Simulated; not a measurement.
## Simulated STM of Ir(110)-(2x1)-Se, longbridge site

Wanted: filled- and empty-state images of Ir(110)-(2x1)-Se, longbridge site.

Main program and level: unnamed code; plane-wave DFT, PBE, built-in PAW, in the first sound run; inputs show where later runs differ.

**1. Set-up**

The cell holds 11 atoms: 10 Ir and 1 Se. Cell: a = 3.840 Å, b = 5.431 Å, c = 24.274 Å, α = 90.0°, β = 90.0°, γ = 90.0°. Vacuum lies along c.

**2. Relaxation**

The structure is relaxed first, because levels and dipoles at a surface follow the positions of the outer atoms.

Input file input.yaml:

```yaml
crystal:
  lattice:
    - [3.84, 0.0, 0.0]
    - [0.0, 5.4305800795, 0.0]
    - [0.0, 0.0, 24.2739964731]
  atoms:
    - { symbol: Ir, position: [0.0, 0.0, 0.3501689559] }
    - { symbol: Ir, position: [0.0, 0.5, 0.3501689559] }
    - { symbol: Ir, position: [0.5, 0.25, 0.4060989722] }
    - { symbol: Ir, position: [0.5, 0.75, 0.4060989722] }
    - { symbol: Ir, position: [0.0, 0.0, 0.4620289886] }
    - { symbol: Ir, position: [0.0, 0.5, 0.4620289886] }
    - { symbol: Ir, position: [0.5, 0.25, 0.517959005] }
    - { symbol: Ir, position: [0.5, 0.75, 0.517959005] }
    - { symbol: Ir, position: [0.0, 0.0, 0.5738890213] }
    - { symbol: Ir, position: [0.0, 0.5, 0.5738890213] }
    - { symbol: Se, position: [0.5, 0.0, 0.6498310441] }
kpoints:
  mp_grid: { grid: [7, 5, 1] }
hamiltonian:
  xc: pbe
scf:
  occupations: { method: fermi_dirac, width: 0.1 }
  convergence: { dr2_threshold: 1.0e-08 }
efield:
  axis: 3
  dipole_correction: true
  ramp_position: 0.97
  ramp_width: 0.06
relax:
  f_tol: 0.015
  max_steps: 90
  constraints: [{ sites: [0, 1, 2, 3] }]
output:
  write_potential: true
  write_density: true
  volumetric_format: npy
```

The run is started by

```sh
> dft run input.yaml --threads 4 --pin off --max-ram 6144MiB --backend cpu --events-out ev --progress --plain --runs-dir out
```

Numbers of over 12 decimals in the logs are rounded to 6 here.

What it wrote:

```text
Engine: dft, x86_64-unknown-linux-gnu
Pseudopotentials: kind: paw
Pseudopotential: Ir, paw, valence charge 17, recommended cutoff 420 eV (normal), Ir.paw
Pseudopotential: Se, paw, valence charge 16, recommended cutoff 420 eV (normal), Se.paw
Functional definition: PBE
  parameter kappa = 0.804
  parameter beta = 0.066725
  exchange = pbe_x(kappa = kappa, mu = beta*pi^2/3)
  correlation = pbe_c(beta = beta)
Crystal: 11 atoms, lattice volume = 506.196 Å³
Basis set: ecut = 420 eV, 9923 PW (Γ), exchange–correlation on 54×80×360 points (8 copies of the dense FFT grid, shifted against one another)
Bands: 112, of which v1, the nominal top of the filled ones, is band 93 counted from 1 (92 counted from 0)
Symmetry: 4 space group operations
Space group: Pmm2 (ITA 25), of the structure as read, at distance tolerance 8.0e-5 Å
k-points: 12 of 35
Non-local potential: Ir, projectors of the file, l = 0: 3, l = 1: 2, l = 2: 2, l = 3: 1
Non-local potential: Se, projectors of the file, l = 0: 2, l = 1: 2, l = 2: 3, l = 3: 1
PAW form: soft (Blöchl's): semilocal exchange-correlation on the pseudo side does not see the compensation charge
PAW one-centre angular grid: Ir, 590 points (default); XC on 64 Gauss nodes
PAW one-centre angular grid: Se, 590 points (default); XC on 64 Gauss nodes
Initial density: superposition of atomic densities (neutral atoms: chi_scale 0, normalization atom), corrected by the library's trained network
Initial wavefunctions: pseudopotential atomic-orbital guess
Functional: x = pbe(κ = 0.804, μ = 0.219515), c = pbe(β = 0.066725)
SCF iter   1: F=—  HF=-124815.924628 eV  |F-HF|=—  |Δ(HF+E_count)|=         —  Δρ=6.12e-3  dr2=7.92e-1  ethr=1.77e-3  p=-0.018 e·Å  D=-6.27e-3 V/Å  ΔV_dip=0.15 eV  dr2_dipole=1.06e-1  V_vac-E_F(+/−)=4.98/4.83 eV  ⟨swp⟩=7.8  Hψ=5664  notcnv=0  defer=8
efield: sawtooth ramp at fractional position 0.9700 (set: `efield.ramp_position`, or a place that a band, a saddle search or an elastic batch's reference lends), width 0.0600; the density the first Hamiltonian is built on has a dipole p = -0.018 e·Å; the dipole correction subtracts the counter field D = -6.27e-3 V/Å, which shifts the + side's vacuum level by +0.15 eV against the − side's; the planar-averaged density in the ramp window peaks in size at 1.4e-5 e/Å³
preconditioner: auto → LDOS  [metal: Δε(μ)=0.009 eV  Ē_g=6.033 eV  σ=0.100 eV  W_gap=0.02  n_scr=108 (ndim 8)  ℏωp=16.2 eV  f_vac=0.600  D(μ)=14.74/eV (n_scr^D=108)  β→1.0]
SCF iter   2: F=—  HF=-124815.915640 eV  |F-HF|=—  |Δ(HF+E_count)|=   8.99e-3  Δρ=2.42e-3  dr2=3.62e-2  ethr=4.26e-4  p=-0.019 e·Å  D=-6.77e-3 V/Å  ΔV_dip=0.16 eV  dr2_dipole=4.44e-3  V_vac-E_F(+/−)=5.22/5.05 eV  ⟨swp⟩=2.3  Hψ=1670  notcnv=0  defer=23
SCF iter   3: F=—  HF=-124815.910569 eV  |F-HF|=—  |Δ(HF+E_count)|=   5.07e-3  Δρ=8.99e-4  dr2=6.51e-3  ethr=1.95e-5  p=-0.017 e·Å  D=-6.11e-3 V/Å  ΔV_dip=0.15 eV  dr2_dipole=4.95e-5  V_vac-E_F(+/−)=5.20/5.05 eV  ⟨swp⟩=3.3  Hψ=3012  notcnv=0  defer=23
SCF iter   4: F=—  HF=-124815.909406 eV  |F-HF|=—  |Δ(HF+E_count)|=   1.16e-3  Δρ=2.35e-4  dr2=6.63e-4  ethr=3.50e-6  p=-0.015 e·Å  D=-5.48e-3 V/Å  ΔV_dip=0.13 eV  dr2_dipole=9.77e-7  V_vac-E_F(+/−)=5.21/5.08 eV  ⟨swp⟩=2.0  Hψ=1895  notcnv=0  defer=23
SCF iter   5: F=—  HF=-124815.909365 eV  |F-HF|=—  |Δ(HF+E_count)|=   4.13e-5  Δρ=8.24e-5  dr2=1.46e-4  ethr=3.57e-7  p=-0.015 e·Å  D=-5.35e-3 V/Å  ΔV_dip=0.13 eV  dr2_dipole=5.80e-6  V_vac-E_F(+/−)=5.22/5.09 eV  ⟨swp⟩=2.8  Hψ=2173  notcnv=0  defer=23
SCF iter   6: F=—  HF=-124815.909373 eV  |F-HF|=—  |Δ(HF+E_count)|=   7.86e-6  Δρ=2.92e-5  dr2=1.95e-5  ethr=7.86e-8  p=-0.015 e·Å  D=-5.19e-3 V/Å  ΔV_dip=0.13 eV  dr2_dipole=1.86e-6  V_vac-E_F(+/−)=5.22/5.09 eV  ⟨swp⟩=2.2  Hψ=1856  notcnv=0  defer=23
SCF iter   7: F=—  HF=-124815.909382 eV  |F-HF|=—  |Δ(HF+E_count)|=   9.67e-6  Δρ=8.84e-6  dr2=1.23e-6  ethr=1.05e-8  p=-0.014 e·Å  D=-5.10e-3 V/Å  ΔV_dip=0.12 eV  dr2_dipole=7.04e-8  V_vac-E_F(+/−)=5.22/5.09 eV  ⟨swp⟩=2.0  Hψ=1895  notcnv=0  defer=23
SCF iter   8: F=—  HF=-124815.909104 eV  |F-HF|=—  |Δ(HF+E_count)|=   2.78e-4  Δρ=3.44e-6  dr2=1.05e-7  ethr=6.64e-10  p=-0.014 e·Å  D=-5.07e-3 V/Å  ΔV_dip=0.12 eV  dr2_dipole=2.35e-11  V_vac-E_F(+/−)=5.22/5.09 eV  ⟨swp⟩=2.0  Hψ=1989  notcnv=0  defer=23
SCF iter   9: F=—  HF=-124815.909104 eV  |F-HF|=—  |Δ(HF+E_count)|=   4.85e-8  Δρ=1.24e-6  dr2=1.07e-8  ethr=5.65e-11  p=-0.014 e·Å  D=-5.07e-3 V/Å  ΔV_dip=0.12 eV  dr2_dipole=2.20e-11  V_vac-E_F(+/−)=5.22/5.09 eV  ⟨swp⟩=2.7  Hψ=2215  notcnv=0  defer=23
SCF iter  10: F=-124815.909104 eV  HF=-124815.909104 eV  |F-HF|=5.20e-9  |Δ(HF+E_count)|=   4.12e-8  Δρ=4.09e-7  dr2=1.80e-9  ethr=5.38e-12  p=-0.014 e·Å  D=-5.06e-3 V/Å  ΔV_dip=0.12 eV  dr2_dipole=5.34e-11  V_vac-E_F(+/−)=5.22/5.09 eV  ⟨swp⟩=9.6  Hψ=8979  notcnv=0
SCF 1 converged in 10 iterations: F = -124815.909104 eV  dr2 = 1.80e-9
  greatest PAW one-centre occupation: 1.000 electrons in one spin orbital (limit 2), on the Ir atom at site 4 (counted from 0), in its partial waves of l = 0
relax step   1: F+E_penalty+E_count = -124815.90910408 eV  Δ(F+E_penalty+E_count) = +0.000e0 eV  max|allowed force component| = 1.819e0 eV/Å  Δτ_max = 0.0000 Å  (10 SCF iters, accepted)
Initial density: handed on by an earlier stage of this run
Initial wavefunctions: those handed on with the density
iter 1 solved again at ethr=8.01e-4 eV; its pass at ethr=3.10e-3 eV (dr2=1.49e0 eV) is discarded
SCF iter   1: F=—  HF=-124816.343166 eV  |F-HF|=—  |Δ(HF+E_count)|=         —  Δρ=8.67e-3  dr2=1.31e0  ethr=8.01e-4  p=-0.014 e·Å  D=-5.06e-3 V/Å  ΔV_dip=0.12 eV  dr2_dipole=3.64e-1  V_vac-E_F(+/−)=5.19/5.07 eV  ⟨swp⟩=1.8  Hψ=4570  notcnv=0  defer=30
efield: sawtooth ramp at fractional position 0.9700 (set: `efield.ramp_position`, or a place that a band, a saddle search or an elastic batch's reference lends), width 0.0600; the density the first Hamiltonian is built on has a dipole p = -0.014 e·Å; the dipole correction subtracts the counter field D = -5.06e-3 V/Å, which shifts the + side's vacuum level by +0.12 eV against the − side's; the planar-averaged density in the ramp window peaks in size at 4.4e-6 e/Å³
preconditioner: auto → LDOS  [metal: Δε(μ)=0.031 eV  Ē_g=6.184 eV  σ=0.100 eV  W_gap=0.08  n_scr=108 (ndim 8)  ℏωp=16.2 eV  f_vac=0.606  D(μ)=14.76/eV (n_scr^D=108)  β→1.0]
SCF iter   2: F=—  HF=-124816.299693 eV  |F-HF|=—  |Δ(HF+E_count)|=   4.35e-2  Δρ=2.88e-3  dr2=7.28e-2  ethr=7.04e-4  p=0.002 e·Å  D=7.82e-4 V/Å  ΔV_dip=-0.02 eV  dr2_dipole=2.81e-5  V_vac-E_F(+/−)=5.04/5.06 eV  ⟨swp⟩=2.6  Hψ=2038  notcnv=0  defer=30
[...]
SCF iter   8: F=—  HF=-124816.323611 eV  |F-HF|=—  |Δ(HF+E_count)|=   1.51e-7  Δρ=2.22e-6  dr2=4.42e-8  ethr=2.57e-10  p=0.009 e·Å  D=3.15e-3 V/Å  ΔV_dip=-0.08 eV  dr2_dipole=7.56e-9  V_vac-E_F(+/−)=4.95/5.03 eV  ⟨swp⟩=1.7  Hψ=1616  notcnv=0  defer=26
SCF iter   9: F=-124816.323611 eV  HF=-124816.323611 eV  |F-HF|=9.72e-9  |Δ(HF+E_count)|=   2.05e-8  Δρ=7.02e-7  dr2=3.28e-9  ethr=5.38e-12  p=0.009 e·Å  D=3.14e-3 V/Å  ΔV_dip=-0.08 eV  dr2_dipole=3.24e-11  V_vac-E_F(+/−)=4.95/5.03 eV  ⟨swp⟩=10.1  Hψ=9529  notcnv=0
SCF 3 converged in 9 iterations: F = -124816.323611 eV  dr2 = 3.28e-9
relax step   3: F+E_penalty+E_count = -124816.32361083 eV  Δ(F+E_penalty+E_count) = -4.098e-2 eV  max|allowed force component| = 2.296e-1 eV/Å  Δτ_max = 0.0574 Å  (9 SCF iters, accepted)
[...]
relax step   4: F+E_penalty+E_count = -124816.32480256 eV  Δ(F+E_penalty+E_count) = -1.192e-3 eV  max|allowed force component| = 1.825e-1 eV/Å  Δτ_max = 0.0280 Å  (8 SCF iters, accepted)
[...]
relax step   5: F+E_penalty+E_count = -124816.32691688 eV  Δ(F+E_penalty+E_count) = -2.114e-3 eV  max|allowed force component| = 2.114e-2 eV/Å  Δτ_max = 0.0115 Å  (8 SCF iters, accepted)
SCF iter   1: F=—  HF=-124816.327204 eV  |F-HF|=—  |Δ(HF+E_count)|=         —  Δρ=1.28e-4  dr2=7.80e-5  ethr=7.94e-7  p=0.008 e·Å  D=2.78e-3 V/Å  ΔV_dip=-0.07 eV  dr2_dipole=2.10e-7  V_vac-E_F(+/−)=4.95/5.01 eV  ⟨swp⟩=2.0  Hψ=2227  notcnv=0  defer=26
efield: sawtooth ramp at fractional position 0.9700 (set: `efield.ramp_position`, or a place that a band, a saddle search or an elastic batch's reference lends), width 0.0600; the density the first Hamiltonian is built on has a dipole p = 0.008 e·Å; the dipole correction subtracts the counter field D = 2.78e-3 V/Å, which shifts the + side's vacuum level by -0.07 eV against the − side's; the planar-averaged density in the ramp window peaks in size at 3.9e-6 e/Å³
preconditioner: auto → LDOS  [metal: Δε(μ)=0.017 eV  Ē_g=6.183 eV  σ=0.100 eV  W_gap=0.04  n_scr=108 (ndim 8)  ℏωp=16.2 eV  f_vac=0.607  D(μ)=14.83/eV (n_scr^D=108)  β→1.0]
SCF iter   2: F=—  HF=-124816.327214 eV  |F-HF|=—  |Δ(HF+E_count)|=   9.40e-6  Δρ=4.15e-5  dr2=1.82e-5  ethr=4.20e-8  p=0.008 e·Å  D=2.85e-3 V/Å  ΔV_dip=-0.07 eV  dr2_dipole=1.55e-6  V_vac-E_F(+/−)=4.94/5.01 eV  ⟨swp⟩=2.3  Hψ=2308  notcnv=0  defer=26
SCF iter   3: F=—  HF=-124816.327225 eV  |F-HF|=—  |Δ(HF+E_count)|=   1.13e-5  Δρ=2.15e-5  dr2=5.06e-6  ethr=9.78e-9  p=0.008 e·Å  D=2.87e-3 V/Å  ΔV_dip=-0.07 eV  dr2_dipole=6.25e-8  V_vac-E_F(+/−)=4.94/5.01 eV  ⟨swp⟩=2.1  Hψ=2104  notcnv=0  defer=26
SCF iter   4: F=—  HF=-124816.326971 eV  |F-HF|=—  |Δ(HF+E_count)|=   2.54e-4  Δρ=5.54e-6  dr2=2.66e-7  ethr=2.72e-9  p=0.008 e·Å  D=2.87e-3 V/Å  ΔV_dip=-0.07 eV  dr2_dipole=7.88e-9  V_vac-E_F(+/−)=4.94/5.01 eV  ⟨swp⟩=2.8  Hψ=2122  notcnv=0  defer=26
SCF iter   5: F=—  HF=-124816.326971 eV  |F-HF|=—  |Δ(HF+E_count)|=   1.66e-7  Δρ=1.96e-6  dr2=4.07e-8  ethr=1.43e-10  p=0.008 e·Å  D=2.88e-3 V/Å  ΔV_dip=-0.07 eV  dr2_dipole=4.27e-10  V_vac-E_F(+/−)=4.94/5.01 eV  ⟨swp⟩=2.6  Hψ=2443  notcnv=0  defer=26
SCF iter   6: F=-124816.326971 eV  HF=-124816.326971 eV  |F-HF|=1.66e-8  |Δ(HF+E_count)|=   4.43e-8  Δρ=7.38e-7  dr2=4.01e-9  ethr=5.38e-12  p=0.008 e·Å  D=2.88e-3 V/Å  ΔV_dip=-0.07 eV  dr2_dipole=6.64e-13  V_vac-E_F(+/−)=4.94/5.01 eV  ⟨swp⟩=10.1  Hψ=9402  notcnv=0
SCF 6 converged in 6 iterations: F = -124816.326971 eV  dr2 = 4.01e-9
relax step   6: F+E_penalty+E_count = -124816.32697125 eV  Δ(F+E_penalty+E_count) = -5.437e-5 eV  max|allowed force component| = 4.332e-3 eV/Å  Δτ_max = 0.0023 Å  (6 SCF iters, accepted)
NSCF: frozen V_eff on 12 k-points
the band table was solved once a step of the walk had ended and its energy, with any forces and stress, was formed, with the checks that follow a solve (7028 applications of the Hamiltonian). They found nothing against the state; the energy, forces and stress were not computed again (output.eigenvalues in the input reference)
WARN: The output density's exchange-correlation potential varies sharply where the density is thin. Do not read a vacuum level from v_tot or v_xc, or from such a field of the output density. On a cell that repeats whose density bears no net charge and no dipole along the vacuum's axis use v_es (v_loc + v_h of the components); under efield.dipole_correction with no amplitude use v_es + v_field, which holds any externa [...]
SCF converged after 6 iterations
Free energy (F): -124816.326971 eV
Harris-Foulkes:  -124816.326971 eV  (|F-HF|=1.66e-8)
Internal energy: -124815.846136 eV  (E = F + TS)
E sigma→0 (E₀):  -124816.086554 eV
Entropy (-TS):   -0.480835 eV (-43.712 meV/atom)
Fermi energy:    4.234577 eV
Dipole field:    D = 0.002880 V/Å  (p = 0.008057 e·Å, saw-weighted, corrected)
Work function:   Φ+ = 4.9434 eV   Φ− = 5.0133 eV
Levels:          The Fermi level and band energies are counted from a zero that moves with the ramp; work functions are not
--- Per-component energies (eV) ---
  E_band       = -4866.523708
  E_kinetic    = 6332.784501
  E_local      = -298056.622910  (includes V_loc(G=0)·N_el)
  E_nonlocal   = 137.020347
  E_hartree    = 145953.052206
  E_xc         = -2772.205425
  E_vxc        = -3082.994071  (∫ρ·V_xc dr)
  E_paw        = -94147.220336  (= ΣΔE_a)
  E_vpaw       = -2103.116854  (= ΣTr[D̂ρ^β])
  E_aug_tail   = -0.000022  (compensation charges beyond the density's cutoff)
  E_efield     = 0.000012  (sawtooth field / dipole correction)
  E_vefield    = 0.297112  (∫n·V_field dr)
  E_ewald      = 117737.345492
  E_smearing   = -0.480835  (= −TS)
  E_closure    = -0.000000  (closes the sum)
  Σ components = -124816.326971   (vs F -124816.326971, Δ=0.00e0)
--- Forces (eV/Å), atoms counted from 1 ---
  atom   1  Ir     0.00000000     0.00000000     1.15551853
  atom   2  Ir     0.00000000     0.00000000     1.18792544
  atom   3  Ir     0.00000000    -0.09245190    -1.17050063
  atom   4  Ir     0.00000000     0.09245190    -1.17050063
  atom   5  Ir     0.00000000     0.00000000    -0.00433161
  atom   6  Ir     0.00000000     0.00000000     0.00183193
  atom   7  Ir     0.00000000    -0.00232275    -0.00058564
  atom   8  Ir     0.00000000     0.00232275    -0.00058564
  atom   9  Ir     0.00000000     0.00000000    -0.00168206
  atom  10  Ir     0.00000000     0.00000000     0.00101089
  atom  11  Se     0.00000000     0.00000000     0.00192212
  max |Σ_I F_I| component: 2.27e-5 eV/Å
--- Band table (eV; the first three rows and the last of 12) ---
  k-point 0: bands = [... 89 lower, 4.1314, 4.2201, 4.2525, 4.6371, 4.7760, 4.8391, 4.8677, 4.8833, ... 15 higher]
  k-point 1: bands = [... 89 lower, 3.9591, 4.1191, 4.3231, 4.3503, 4.4332, 4.5648, 4.7373, 4.7752, ... 15 higher]
  k-point 2: bands = [... 89 lower, 3.7691, 3.8027, 3.9063, 4.1299, 4.1829, 4.3462, 4.3842, 4.5526, ... 15 higher]
  k-point 11: bands = [... 89 lower, 3.1055, 3.4192, 3.7674, 3.8445, 3.9551, 4.1175, 4.2053, 4.3000, ... 15 higher]
--- Relaxed structure (6 steps of the walk, 6 accepted, 0 SCFs on fresh bases) ---
  F+E_penalty+E_count = -124816.32697125 eV   max|allowed force component| = 4.332e-3 eV/Å
  atoms:
    - { symbol: Ir, position: [0.0, 0.0, 0.3501689559] }
    - { symbol: Ir, position: [0.0, 0.5, 0.3501689559] }
    - { symbol: Ir, position: [0.5, 0.25, 0.4060989722] }
    - { symbol: Ir, position: [0.5, 0.75, 0.4060989722] }
    - { symbol: Ir, position: [0.0, 0.0, 0.461369] }
    - { symbol: Ir, position: [0.0, 0.5, 0.460524] }
    - { symbol: Ir, position: [0.5, 0.250460, 0.519591] }
    - { symbol: Ir, position: [0.5, 0.749540, 0.519591] }
    - { symbol: Ir, position: [0.0, 0.0, 0.575868] }
    - { symbol: Ir, position: [0.0, 0.5, 0.569124] }
    - { symbol: Se, position: [0.5, 0.0, 0.639653] }
```

Elapsed: 70 s, on 4 threads of Intel Xeon Platinum 8488C (Sapphire Rapids), shared host; peak memory 1.6 GiB.

The steps of the relaxation:

```tsv
step	energy less that of the first step (eV)	largest force component (eV/Å)
1	0.0000	1.8194
2	-0.3735	0.8497
3	-0.4145	0.2296
4	-0.4157	0.1825
5	-0.4178	0.0211
6	-0.4179	0.0043
```

The run keeps the 4 symmetry operations that it works with, so distortions that break them were not tested.

The atoms that moved most (Å):

```tsv
atom	dx	dy	dz	length
Se11	0.000	0.000	-0.247	0.247
Ir10	0.000	0.000	-0.116	0.116
Ir9	0.000	0.000	0.048	0.048
Ir7	0.000	0.002	0.040	0.040
Ir8	0.000	-0.002	0.040	0.040
Ir6	0.000	0.000	-0.037	0.037
Ir5	0.000	0.000	-0.016	0.016
```

Numbers from this step:

```
energy at zero smearing        : -124816.0866 eV
work function, upper face      : 4.943 eV
work function, lower face      : 5.013 eV
dipole along the normal        : 0.008057 e·Å
step between the vacuum levels : -0.06992 eV
```

The relaxation took 6 steps and lowered the energy by 0.42 eV; the largest force on the free atoms ends at 0.0043 eV/Å.

The work function of the upper face is 4.94 eV.

(Part 1 of 3 ends here.)

[Logs are printed without paths, hosts, clocks, repeated set-up lines and the standing remarks that a program may print on its own settings, such as how far it seeks lower states.]

[Hosts, paths, dates, database ids (printed as entryN), source tags and the programs' standing remarks are cut or masked in the printed files.]
